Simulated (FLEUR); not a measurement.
## Ni3Pt: which magnetic order is lowest

Wanted: the moments of Ni3Pt and the energy of each order that was tried.

Method: LDA (VWN); all-electron FLAPW, Dirac cores, scalar-relativistic bands, in FLEUR MaX-R8.1.

## (1) Set-up

It takes space group Pm-3m (No. 221, cubic). The conventional cell has a = 3.625 Å, b = 3.625 Å, c = 3.625 Å, α = 90.00°, β = 90.00°, γ = 90.00°. Ni has 8 Ni at 2.56 Å and 4 Pt at 2.56 Å nearest. Nearest to Pt lie 12 Ni at 2.56 Å. Farther neighbours are not listed.

The cell comes from a database of computed structures and need not be the stable phase.

## (2) Run 1 (ferro +++)

The parallel start comes first: it shows whether parallel moments hold.

inpgen writes inp.xml from crystal.txt; cutoffs, mixing, functional, smearing and local orbitals are then set in the file. The k list default-1 (kpts.xml, not shown) is a Γ-centred 8×8×8 mesh; where the ranks do not divide the number of points, some are split in two of half the weight.

inp.xml

```
<?xml version="1.0" encoding="UTF-8" standalone="no"?>
<fleurInput fleurInputVersion="0.39">
   <comment>
      Ni3Pt
   </comment>
   <calculationSetup>
      <cutoffs Kmax="3.6" Gmax="10.8" GmaxXC="10.8" numbands="0"/>
      <scfLoop itmax="90" minDistance="0.00002" maxIterBroyd="15" imix="Anderson" alpha="0.05" precondParam="0.0" spinf="2.0" sdNocoIR="T"/>
      <coreElectrons ctail="T" frcor="F" kcrel="0" coretail_lmax="0"/>
      <xcFunctional name="vwn" relativisticCorrections="F"/>
      <magnetism jspins="2"/>
      <soc l_soc="F" theta="0.0" phi="0.0" spav="F"/>
      <expertModes spex="0" secvar="F"/>
      <geometryOptimization l_f="F" forcealpha="1.0" forcemix="BFGS" epsdisp="0.00001" epsforce="0.00001"/>
      <ldaU l_linMix="F" mixParam="0.05" spinf="1.0"/>
   </calculationSetup>
   <cell>
      <bzIntegration valenceElectrons="70.0" mode="hist" fermiSmearingEnergy="0.00293995">
         <kPointListSelection listName="default-1"/>
         <xi:include xmlns:xi="http://www.w3.org/2001/XInclude" href="kpts.xml"> </xi:include>
      </bzIntegration>
      <xi:include xmlns:xi="http://www.w3.org/2001/XInclude" href="sym.xml"> </xi:include>
      <bulkLattice scale="1.0">
         <bravaisMatrix>
            <row-1>    6.8494385534205611     0.0000000000000000     0.0000000000000000</row-1>
            <row-2>    0.0000000000000000     6.8494385534205611     0.0000000000000000</row-2>
            <row-3>    0.0000000000000000     0.0000000000000000     6.8494385534205611</row-3>
         </bravaisMatrix>
      </bulkLattice>
   </cell>
   <atomSpecies>
      <species name="Nickel (Ni1.000" element="Ni" atomicNumber="28">
         <mtSphere radius="2.36" gridPoints="781" logIncrement="0.016"/>
         <atomicCutoffs lmax="8" lnonsphr="6"/>
         <electronConfig flipSpins="F">
            <coreConfig>(1s1/2) (2s1/2) (2p1/2) (2p3/2)</coreConfig>
            <valenceConfig>(3s1/2) (3p1/2) (3p3/2) (4s1/2) (3d3/2) (3d5/2)</valenceConfig>
            <stateOccupation state="(3d3/2)" spinUp="1.6" spinDown="1.6"/>
            <stateOccupation state="(3d5/2)" spinUp="2.9" spinDown="1.9"/>
         </electronConfig>
         <energyParameters s="4" p="4" d="3" f="4"/>
         <lo type="SCLO" l="0" n="3" eDeriv="0"/>
         <lo type="SCLO" l="1" n="3" eDeriv="0"/>
      </species>
      <species name="Platinum (Pt)" element="Pt" atomicNumber="78">
         <mtSphere radius="2.36" gridPoints="781" logIncrement="0.017"/>
         <atomicCutoffs lmax="8" lnonsphr="6"/>
         <electronConfig flipSpins="F">
            <coreConfig>(1s1/2) (2s1/2) (2p1/2) (2p3/2) (3s1/2) (3p1/2) (3p3/2) (4s1/2) (3d3/2) (3d5/2) (4p1/2) (4p3/2) (5s1/2) (4d3/2) (4d5/2) (4f5/2) (4f7/2)</coreConfig>
            <valenceConfig>(5p1/2) (5p3/2) (6s1/2) (5d3/2) (5d5/2)</valenceConfig>
            <stateOccupation state="(6s1/2)" spinUp="0.500000" spinDown="0.500000"/>
            <stateOccupation state="(5d3/2)" spinUp="1.800000" spinDown="1.800000"/>
            <stateOccupation state="(5d5/2)" spinUp="2.700000" spinDown="2.700000"/>
         </electronConfig>
         <energyParameters s="6" p="6" d="5" f="5"/>
         <lo type="SCLO" l="1" n="5" eDeriv="0"/>
      </species>
   </atomSpecies>
   <atomGroups>
      <atomGroup species="Nickel (Ni1.000">
         <relPos label="                   1">1.000/2.000 .0000000000 1.000/2.000</relPos>
         <relPos label="                   2">.0000000000 1.000/2.000 1.000/2.000</relPos>
         <relPos label="                   3">1.000/2.000 1.000/2.000 .0000000000</relPos>
         <force calculate="T" relaxXYZ="TTT"/>
      </atomGroup>
      <atomGroup species="Platinum (Pt)">
         <relPos label="                   4">.0000000000 .0000000000 .0000000000</relPos>
         <force calculate="T" relaxXYZ="TTT"/>
      </atomGroup>
   </atomGroups>
   <output dos="F" band="F" slice="F">
      <bandDOS minEnergy="-.5*Htr" maxEnergy="0.5*Htr" sigma="0.015" storeEVData="T"/>
      <plotting iplot="0" polar="F">
         <plot TwoD="T" vec1="  1.0  0.0  0.0" vec2="  0.0  1.0  0.0" vec3="  0.0  0.0  1.0" zero="  0.0  0.0  0.0" file="plot"/>
      </plotting>
      <moessbauerParams electricFieldGradient="F" isomerShift="F" coreHyperfine="F" valenceHyperfine="F"/>
   </output>
</fleurInput>
```

crystal.txt

```
Ni3Pt
&input film=F cartesian=F /
3.62456679000  0.00000000000  0.00000000000
0.00000000000  3.62456679000  0.00000000000
0.00000000000  0.00000000000  3.62456679000
1.8897261246
1.0 1.0 1.0

4
28 0.50000000000  0.00000000000  0.50000000000 : 1.000
28 0.00000000000  0.50000000000  0.50000000000 : 1.000
28 0.50000000000  0.50000000000  0.00000000000 : 1.000
78 0.00000000000  0.00000000000  0.00000000000

&kpt div1=8 div2=8 div3=8 gamma=T /
```

Run with:

```sh
$ OMP_NUM_THREADS=1 inpgen -f crystal.txt > inpgen.log  # inp.xml is then edited as shown
$ OMP_NUM_THREADS=1 mpirun -n 4 fleur_MPI > fleur.log
```

The log of the run:

```text
Welcome to FLEUR        (www.flapw.de)
      MaX-Release 8.1          (www.max-centre.eu)

 ========== k-point set info ==========
 Selected k-point list: default-1
 k-point list type: mesh
 0 x 0 x 0
 Number of k points: 36

 ------------Calculation Setup---------------------------
 Number of MPI-tasks      :            4
 Number of PE/node        :            4
 Number of OMP-threads    :            1
 k-points in parallel     :            4
 pe's per k-point         :            1
 No of k-point loops      :            9
 Eigenvalue solver        :       lapack
 Number of basis functions:          304
 Approximate size of matrices (H+S) per k-point:         0.001 GB
 --------------------------------------------------------
 Iteration:     1   Distance:      41.19611197 me/bohr^3
 Iteration:     2   Distance:      20.09216279 me/bohr^3
 Iteration:     3   Distance:      11.83001610 me/bohr^3
 Iteration:     4   Distance:       9.03242906 me/bohr^3
 Iteration:     5   Distance:       5.21694790 me/bohr^3
 Iteration:     6   Distance:       2.89431454 me/bohr^3
 Iteration:     7   Distance:       1.73112130 me/bohr^3
 Iteration:     8   Distance:       1.25001832 me/bohr^3
 Iteration:     9   Distance:       1.05343885 me/bohr^3
 Iteration:    10   Distance:       0.62953468 me/bohr^3
 Iteration:    11   Distance:       0.49476949 me/bohr^3
 Iteration:    12   Distance:       0.27023071 me/bohr^3
 Iteration:    13   Distance:       0.28735686 me/bohr^3
 Iteration:    14   Distance:       0.09748745 me/bohr^3
 Iteration:    15   Distance:       0.09371933 me/bohr^3
 Iteration:    16   Distance:       0.08140332 me/bohr^3
 Iteration:    17   Distance:       0.06140935 me/bohr^3
 Iteration:    18   Distance:       0.03679686 me/bohr^3
 Iteration:    19   Distance:       0.03867340 me/bohr^3
 Iteration:    20   Distance:       0.02755906 me/bohr^3
 Iteration:    21   Distance:       0.00432796 me/bohr^3
 Iteration:    22   Distance:       0.00107467 me/bohr^3
 Iteration:    23   Distance:       0.00110879 me/bohr^3
 Iteration:    24   Distance:       0.00024987 me/bohr^3
 Iteration:    25   Distance:       0.00037702 me/bohr^3
 Iteration:    26   Distance:       0.00006246 me/bohr^3
 Iteration:    27   Distance:       0.00002152 me/bohr^3
 Iteration:    28   Distance:       0.00002666 me/bohr^3
 Iteration:    29   Distance:       0.00000527 me/bohr^3

 ********************************************************************
 Run finished successfully
 Stop message:
   all done
 ********************************************************************

--- out.xml (last complete iteration) ---
<iteration numberForCurrentRun="   29" overallNumber="   29">
         [... left out ...]
         <bandgap value="0.0018797220" units="eV"/>
         <sumValenceSingleParticleEnergies value="-53.9824999697" units="Htr"/>
         <FermiEnergy value="0.3692627151" units="Htr"/>
         <valenceDensity>
            <mtCharges spin="1">
               <mtCharge atomType="1" total="8.9650700" s="1.2309766" p="3.2278417" d="4.4790526" f="0.0201327"/>
               <mtCharge atomType="2" total="7.1961457" s="0.2403003" p="3.1406522" d="3.7896639" f="0.0201465"/>
            </mtCharges>
            <mtCharges spin="2">
               <mtCharge atomType="1" total="8.3521707" s="1.2328549" p="3.2378617" d="3.8544688" f="0.0201979"/>
               <mtCharge atomType="2" total="6.8973762" s="0.2429121" p="3.1510636" d="3.4773057" f="0.0208376"/>
            </mtCharges>
            <spinDependentCharge spin="1" total="36.0408854" interstitial="1.9495298" mtSpheres="34.0913556"/>
            <spinDependentCharge spin="2" total="33.9591146" interstitial="2.0052262" mtSpheres="31.9538884"/>
            <totalCharge value="70.0000000000"/>
         </valenceDensity>
         [... left out ...]
         <allElectronCharges>
            <spinDependentCharge spin="1" total="82.0408854" interstitial="1.9505224" mtSpheres="80.0903629"/>
            <spinDependentCharge spin="2" total="79.9591146" interstitial="2.0062184" mtSpheres="77.9528962"/>
            <totalCharge value="161.9999999831"/>
         </allElectronCharges>
         <magneticMomentsInMTSpheres units="muBohr">
            <globalMagMoment atomType="1" vec="0.00000   0.00000   0.61290"/>
            <localMagMoment atomType="1" vec="0.00000   0.00000   0.61290"/>
            <globalMagMoment atomType="2" vec="0.00000   0.00000   0.29877"/>
            <localMagMoment atomType="2" vec="0.00000   0.00000   0.29877"/>
         </magneticMomentsInMTSpheres>
         <moessbauerParams unitsHFF="kG" unitsIS="e/bohr^3" unitsEFG="Htr/bohr^2">
         </moessbauerParams>
         <totalEnergy value="   -22991.7109792044" units="Htr">
            <sumOfEigenvalues value="   -13932.8759099703">
               <coreElectrons value="-13878.8934100006"/>
               <valenceElectrons value="-53.9824999697"/>
            </sumOfEigenvalues>
            <densityCoulombPotentialIntegral value="-38948.0015249703"/>
            <densityEffectivePotentialIntegral value="-39651.4053482780"/>
            <chargeDenXCDenIntegral value="-530.3647203164"/>
            <FockExchangeEnergyValence value="0.0000000000"/>
            <FockExchangeEnergyCore value="0.0000000000"/>
            <atomTypeDependentContributions atomType="1">
               <electronNucleiInteractionDifferentMTs value="5473.5267181693"/>
               <MadelungTerm value="-28.5951799446"/>
            </atomTypeDependentContributions>
            <atomTypeDependentContributions atomType="2">
               <electronNucleiInteractionDifferentMTs value="23159.7509116360"/>
               <MadelungTerm value="-44.0021249606"/>
            </atomTypeDependentContributions>
            <tkbTimesEntropy value="0.0053014656"/>
            <freeEnergy value="-22991.7162806700"/>
            <extrapolationTo0K value="-22991.7136299372"/>
         </totalEnergy>
         <densityConvergence units="me/bohr^3">
            <chargeDensity spin="1" distance="0.0000029796"/>
            <chargeDensity spin="2" distance="0.0000025022"/>
            <overallChargeDensity distance="0.0000015932"/>
            <spinDensity distance="0.0000052668"/>
         </densityConvergence>
      </iteration>
```

Wall time 28 s (4 MPI ranks of AMD EPYC 9R14 (Zen 4), shared host); peak memory 0.23 GiB; 1.8 min of CPU time.

Spin moment in the muffin-tin sphere by atom:

| atom | spin moment in the muffin-tin sphere (μB) |
| --- | --- |
| Ni1 | 0.613 |
| Ni2 | 0.613 |
| Ni3 | 0.613 |
| Pt4 | 0.299 |

Numbers from this step:

| Quantity | Value |
| --- | --- |
| free energy | -625636.4722 eV |
| program's band gap on this mesh (in a metal only a level spacing) | 0.001880 eV |
| magnetization | 2.082 μB |
| final state | ferromagnetic |

After 29 cycles the largest moment stands at 0.613 μB.

## (3) Run 2 (antiferro q=(0,0,1/2) +-+-+-)

Another pattern of signs weighs the neighbour shells otherwise.

This order needs a doubled cell of 8 atoms. The mesh is halved along the doubled vector, so that both cells sample the same points. The k list default-1 (kpts.xml, not shown) is a Γ-centred 8×8×4 mesh.

inp.xml: that of step 2 with these lines changed.

```diff
@@ -17,3 +17,3 @@
    <cell>
-      <bzIntegration valenceElectrons="70.0" mode="hist" fermiSmearingEnergy="0.00293995">
+      <bzIntegration valenceElectrons="140.0" mode="hist" fermiSmearingEnergy="0.00293995">
          <kPointListSelection listName="default-1"/>
@@ -26,3 +26,3 @@
             <row-2>    0.0000000000000000     6.8494385534205611     0.0000000000000000</row-2>
-            <row-3>    0.0000000000000000     0.0000000000000000     6.8494385534205611</row-3>
+            <row-3>    0.0000000000000000     0.0000000000000000    13.6988771068411221</row-3>
          </bravaisMatrix>
@@ -39,2 +39,15 @@
             <stateOccupation state="(3d5/2)" spinUp="2.9" spinDown="1.9"/>
+         </electronConfig>
+         <energyParameters s="4" p="4" d="3" f="4"/>
+         <lo type="SCLO" l="0" n="3" eDeriv="0"/>
+         <lo type="SCLO" l="1" n="3" eDeriv="0"/>
+      </species>
+      <species name="Nickel (Ni-1.000" element="Ni" atomicNumber="28">
+         <mtSphere radius="2.36" gridPoints="781" logIncrement="0.016"/>
+         <atomicCutoffs lmax="8" lnonsphr="6"/>
+         <electronConfig flipSpins="F">
+            <coreConfig>(1s1/2) (2s1/2) (2p1/2) (2p3/2)</coreConfig>
+            <valenceConfig>(3s1/2) (3p1/2) (3p3/2) (4s1/2) (3d3/2) (3d5/2)</valenceConfig>
+            <stateOccupation state="(3d3/2)" spinUp="1.6" spinDown="1.6"/>
+            <stateOccupation state="(3d5/2)" spinUp="1.9" spinDown="2.9"/>
          </electronConfig>
@@ -60,5 +73,17 @@
       <atomGroup species="Nickel (Ni1.000">
-         <relPos label="                   1">1.000/2.000 .0000000000 1.000/2.000</relPos>
-         <relPos label="                   2">.0000000000 1.000/2.000 1.000/2.000</relPos>
-         <relPos label="                   3">1.000/2.000 1.000/2.000 .0000000000</relPos>
+         <relPos label="                   1">1.000/2.000 .0000000000 1.000/4.000</relPos>
+         <relPos label="                   3">.0000000000 1.000/2.000 1.000/4.000</relPos>
+         <force calculate="T" relaxXYZ="TTT"/>
+      </atomGroup>
+      <atomGroup species="Nickel (Ni-1.000">
+         <relPos label="                   2">1.000/2.000 .0000000000 -1.000/4.000</relPos>
+         <relPos label="                   4">.0000000000 1.000/2.000 -1.000/4.000</relPos>
+         <force calculate="T" relaxXYZ="TTT"/>
+      </atomGroup>
+      <atomGroup species="Nickel (Ni1.000">
+         <relPos label="                   5">1.000/2.000 1.000/2.000 .0000000000</relPos>
+         <force calculate="T" relaxXYZ="TTT"/>
+      </atomGroup>
+      <atomGroup species="Nickel (Ni-1.000">
+         <relPos label="                   6">1.000/2.000 1.000/2.000 1.000/2.000</relPos>
          <force calculate="T" relaxXYZ="TTT"/>
@@ -66,3 +91,7 @@
       <atomGroup species="Platinum (Pt)">
-         <relPos label="                   4">.0000000000 .0000000000 .0000000000</relPos>
+         <relPos label="                   7">.0000000000 .0000000000 .0000000000</relPos>
+         <force calculate="T" relaxXYZ="TTT"/>
+      </atomGroup>
+      <atomGroup species="Platinum (Pt)">
+         <relPos label="                   8">.0000000000 .0000000000 1.000/2.000</relPos>
          <force calculate="T" relaxXYZ="TTT"/>
```

crystal.txt

```
Ni3Pt
&input film=F cartesian=F /
3.62456679000  0.00000000000  0.00000000000
0.00000000000  3.62456679000  0.00000000000
0.00000000000  0.00000000000  7.24913358000
1.8897261246
1.0 1.0 1.0

8
28 0.50000000000  0.00000000000  0.25000000000 : 1.000
28 0.50000000000  0.00000000000  0.75000000000 : -1.000
28 0.00000000000  0.50000000000  0.25000000000 : 1.000
28 0.00000000000  0.50000000000  0.75000000000 : -1.000
28 0.50000000000  0.50000000000  0.00000000000 : 1.000
28 0.50000000000  0.50000000000  0.50000000000 : -1.000
78 0.00000000000  0.00000000000  0.00000000000
78 0.00000000000  0.00000000000  0.50000000000

&kpt div1=8 div2=8 div3=4 gamma=T /
```

The log of the run:

```text
[banner, memory and clock lines left out]
Welcome to FLEUR        (www.flapw.de)
      MaX-Release 8.1          (www.max-centre.eu)

 ========== k-point set info ==========
 Selected k-point list: default-1
 k-point list type: mesh
 0 x 0 x 0
 Number of k points: 48

 [... set-up left out ...]
 Iteration:     1   Distance:      41.58897599 me/bohr^3
 Iteration:     2   Distance:      20.27756581 me/bohr^3
 Iteration:     3   Distance:      12.34839558 me/bohr^3
 Iteration:     4   Distance:       9.28293142 me/bohr^3
 Iteration:     5   Distance:       6.56507184 me/bohr^3
 Iteration:     6   Distance:       6.21419825 me/bohr^3
 Iteration:     7   Distance:       5.00122571 me/bohr^3
 Iteration:     8   Distance:       4.15582244 me/bohr^3
[... lines left out ...]
[... 57 iterations left out ...]
[... lines left out ...]
 Iteration:    72   Distance:       0.00642324 me/bohr^3
 Iteration:    73   Distance:       0.00643736 me/bohr^3
 Iteration:    74   Distance:       0.00643909 me/bohr^3
 Iteration:    75   Distance:       0.00625202 me/bohr^3
 Iteration:    76   Distance:       0.00615190 me/bohr^3
 Iteration:    77   Distance:       0.00593324 me/bohr^3

--- out.xml (last complete iteration) ---
<iteration numberForCurrentRun="   77" overallNumber="   77">
         [... left out ...]
         <bandgap value="0.0000844719" units="eV"/>
         <sumValenceSingleParticleEnergies value="-107.8543333343" units="Htr"/>
         <FermiEnergy value="0.3664421492" units="Htr"/>
         [... left out ...]
         <magneticMomentsInMTSpheres units="muBohr">
            <globalMagMoment atomType="1" vec="0.00000   0.00000   0.00144"/>
            <globalMagMoment atomType="2" vec="0.00000   0.00000  -0.00076"/>
            <globalMagMoment atomType="3" vec="0.00000   0.00000   0.00000"/>
            <globalMagMoment atomType="4" vec="0.00000   0.00000   0.00069"/>
            <globalMagMoment atomType="5" vec="0.00000   0.00000   0.00011"/>
            <globalMagMoment atomType="6" vec="0.00000   0.00000   0.00019"/>
         </magneticMomentsInMTSpheres>
         [... left out ...]
         <totalEnergy value="   -45983.4131021798" units="Htr">
            <sumOfEigenvalues value="   -27866.1582865241">
               <coreElectrons value="-27758.3039531899"/>
               <valenceElectrons value="-107.8543333343"/>
            </sumOfEigenvalues>
         [... left out ...]
            <freeEnergy value="-45983.4283265869"/>
            <extrapolationTo0K value="-45983.4207143834"/>
         </totalEnergy>
         <densityConvergence units="me/bohr^3">
            <chargeDensity spin="1" distance="0.0032453309"/>
            <chargeDensity spin="2" distance="0.0030083628"/>
            <overallChargeDensity distance="0.0019903574"/>
            <spinDensity distance="0.0059332382"/>
         </densityConvergence>
      </iteration>
```

Wall time 7.4 min (4 MPI ranks); peak memory 0.53 GiB.

The run was cut off at its time limit.

After 77 cycles the density distance stands at 0.0059 me/bohr³, above the threshold of 2e-05.

[end of part 1 of 3]

[Logs and program files are shortened in this print: banners, set-up blocks, solver, clock and traceback lines can be left out without a mark of their own.]

[Logs are printed without paths, hosts, clocks, repeated set-up lines and the standing remarks that a program may print on its own settings, such as how far it seeks lower states.]

[Hosts, paths, dates, database ids (printed as entryN), source tags and the programs' standing remarks are cut or masked in the printed files.]

[Where a cell is said to come from a database of computed structures, the database is the Materials Project.]
